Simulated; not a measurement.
# From contact to tunnelling in a linear Cu chain, part 3 of 3

Wanted: the passage from contact to tunnelling in a linear Cu chain.

DFT PBE, plane waves, PAW; relaxation of a chain's period (the session's first sound run).

So far, conductance of the junction (G₀): step 4 (transmission between the leads, stretch of the bond -0.2 Å …) 1.09; step 9 (stretch of the bond 1.8 Å) 0.283; step 11 (stretch of the bond 2.5 Å, k-mesh 1×1×4) 0.0813; step 12 (stretch of the bond 3.3 Å, k-mesh 1×1×4) 0.0162; step 13 (stretch of the bond 4.2 Å, k-mesh 1×1×4) 0.00241.

## 16. The same system on other settings

This step: DFT r2SCAN, plane waves, PAW; transmission of a junction in a chain; changed: hamiltonian.xc = "r2scan", scf.lower_state_search = "off".

The atoms of the transmission run (1.2 Å) are kept and the input is varied, to see whether the result depends on it.

File input.yaml:

```yaml
crystal:
  lattice:
    - [7.5, 0.0, 0.0]
    - [0.0, 7.5, 0.0]
    - [0.0, 0.0, 28.8304158155]
  atoms:
    - { symbol: Cu, position: [0.5, 0.5, 0.0] }
    - { symbol: Cu, position: [0.5, 0.5, 0.079864774] }
    - { symbol: Cu, position: [0.5, 0.5, 0.159729549] }
    - { symbol: Cu, position: [0.5, 0.5, 0.239594323] }
    - { symbol: Cu, position: [0.5, 0.5, 0.319459097] }
    - { symbol: Cu, position: [0.5, 0.5, 0.399323871] }
    - { symbol: Cu, position: [0.5, 0.5, 0.520811354] }
    - { symbol: Cu, position: [0.5, 0.5, 0.600676129] }
    - { symbol: Cu, position: [0.5, 0.5, 0.680540903] }
    - { symbol: Cu, position: [0.5, 0.5, 0.760405677] }
    - { symbol: Cu, position: [0.5, 0.5, 0.840270451] }
    - { symbol: Cu, position: [0.5, 0.5, 0.920135226] }
kpoints:
  mp_grid: { grid: [1, 1, 5] }
scf:
  occupations: { method: fermi_dirac, width: 0.05 }
  lower_state_search: "off"
hamiltonian:
  xc: r2scan
output:
  transmission:
    e_range: [-2, 2]
    de: 0.035
    kmesh: [1, 1]
    reduced_basis: true
    leads: [[11, 0]]
  dos: { projected: true, e_range: [-4, 3] }
  write_potential: true
  write_density: true
  volumetric_format: npy
```

Command:

```console
$ dft run input.yaml --threads 4 --pin off --max-ram 8192MiB --backend cpu --events-out ev --progress --plain --runs-dir out
```

Run time: 3.4 min. Hardware: 4 threads of Intel Xeon Platinum 8259CL at 2.50GHz (Skylake/Cascade Lake), shared host; peak memory 6 GiB; 12 min of CPU time.

This step gave:

- energy at zero smearing: -79545.8336 eV
- transmission at the energy nearest the Fermi level, one spin: 0.5167
- step of the lead's Hamiltonian: 7.1 meV
- conductance of the lead as this run defines it: 1.035 G₀
- conductance of the junction: 0.5224 G₀

Table of transmission, one spin by energy, zero at the Fermi level:

energy (eV), transmission, one spin and a bar from the least value:
```
    -2.00       0.12 
    -1.90       0.13 #
    -1.79       0.15 #
    -1.69       0.17 ##
    -1.58       0.19 ##
    -1.48       0.21 ###
    -1.37       0.23 ####
    -1.23       0.26 #####
    -1.12       0.29 ######
    -1.02       0.31 ######
    -0.92       0.31 ######
    -0.81       0.36 ########
    -0.70       0.63 #################
    -0.60       0.62 #################
    -0.49       0.70 ###################
    -0.39       0.75 #####################
    -0.28       0.82 #######################
    -0.18       1.03 ##############################
    -0.07       0.51 #############
    -0.01       0.52 #############
     0.07       0.52 #############
     0.17       0.54 ##############
     0.28       0.55 ##############
     0.38       0.57 ###############
     0.48       0.58 ###############
     0.59       0.60 ################
     0.69       0.62 ################
     0.80       0.63 #################
     0.91       0.65 #################
     1.01       0.66 ##################
     1.11       0.68 ###################
     1.22       0.70 ###################
     1.36       0.72 ####################
     1.47       0.73 ####################
     1.57       0.75 #####################
     1.68       0.76 #####################
     1.78       0.78 ######################
     1.89       0.79 ######################
     1.99       0.81 #######################
```

It took 3.4 min against 49 s for the run it varies, and the conductance is 0.522 G₀ against 0.619 G₀.

Side by side:

```
                                                    quantity  this run  the run it varies  difference
transmission at the energy nearest the Fermi level, one spin   0.51668            0.60634     -0.0897
         conductance of the lead as this run defines it (G₀)    1.0352             1.0841     -0.0489
                            conductance of the junction (G₀)   0.52237            0.61851     -0.0961
```

One result that differs is the conductance of the junction, 0.522 G₀ against 0.619 G₀.

## 17. A repeat with changed settings: basis.xc_grid = 2

This step: DFT PBE, plane waves, PAW; transmission of a junction in a chain; changed: basis.xc_grid = 2.

Edit input.yaml of step 16 so:

```diff
@@ -22,5 +22,4 @@
   occupations: { method: fermi_dirac, width: 0.05 }
-  lower_state_search: "off"
 hamiltonian:
-  xc: r2scan
+  xc: pbe
 output:
@@ -36 +35,3 @@
   volumetric_format: npy
+basis:
+  xc_grid: 2
```

Run time: 57 s. Hardware: 4 threads; peak memory 3.2 GiB.

This step gave:

| Property | Result |
| --- | --- |
| energy at zero smearing | -79477.4298 eV |
| transmission at the energy nearest the Fermi level, one spin | 0.6063 |
| step of the lead's Hamiltonian | 1 meV |
| conductance of the lead as this run defines it | 1.084 G₀ |
| conductance of the junction | 0.6185 G₀ |

Transmission, one spin against energy, zero at the Fermi level:

```csv
energy (eV),"transmission, one spin"
-2.000,0.114
-1.790,0.149
-1.615,0.179
-1.405,0.214
-1.195,0.253
-0.985,0.321
-0.810,0.402
-0.600,0.685
-0.390,0.777
-0.215,1.02
-0.145,1.18
-0.005,0.606
0.205,0.621
0.415,0.631
0.590,0.642
0.800,0.660
1.010,0.682
1.185,0.703
1.395,0.729
1.605,0.757
1.815,0.786
```

It took 57 s against 49 s for the run it varies, and the conductance is 0.619 G₀ against 0.619 G₀.

The transmission at the energy nearest the Fermi level, one spin, channels at the energy nearest the Fermi level, one spin, step of the lead's Hamiltonian and conductance of the lead as this run defines it stay within 0.2 % plus 0.001 of the run it varies.

## 18. Results

| Item | Value |
| --- | --- |
| conductance, bond stretched by -0.2 Å | 1.09 G₀ |
| conductance, bond stretched by 0.3 Å | 1.06 G₀ |
| conductance, bond stretched by 0.7 Å | 0.910 G₀ |
| conductance, bond stretched by 1.2 Å | 0.619 G₀ |
| conductance, bond stretched by 1.8 Å | 0.283 G₀ |
| conductance, bond stretched by 2.5 Å | 0.0813 G₀ |
| conductance, bond stretched by 3.3 Å | 0.0162 G₀ |
| conductance, bond stretched by 4.2 Å | 0.00241 G₀ |
| mean slope of −ln G over the 4 widest gaps | 1.99 per Å, one decade in 1.15 Å |

What this shows: The conductance falls from 1.09 G₀ to 0.00241 G₀ as the bond goes from -0.2 to 4.2 Å of stretch. If the last points tunnel through a flat barrier, the slope of 1.99 per Å, fitted over the 4 widest gaps, answers to an apparent barrier of 3.8 eV; this is no work function, since the chain's confinement and orbital character enter. The other bonds were kept at the relaxed length, so the jump to contact of a real chain is absent. Transport is coherent and elastic here: the atoms are frozen, so scattering by vibrations plays no part. One term of the program's error estimate for a conductance, of a junction or of the perfect wire, reaches 30 % in this session. Conductances of a perfect chain off the multiples of half a G0 come from band edges within the thermal window; the square box also splits pairs of bands that an isolated chain keeps degenerate, which moves such edges. The lead's cell of one atom keeps the chain straight and evenly spaced; a zigzag or dimerised form may lie lower.

[Logs are printed without paths, hosts, clocks, repeated set-up lines and the standing remarks that a program may print on its own settings, such as how far it seeks lower states.]

[Hosts, paths, dates, database ids (printed as entryN), source tags and the programs' standing remarks are cut or masked in the printed files.]
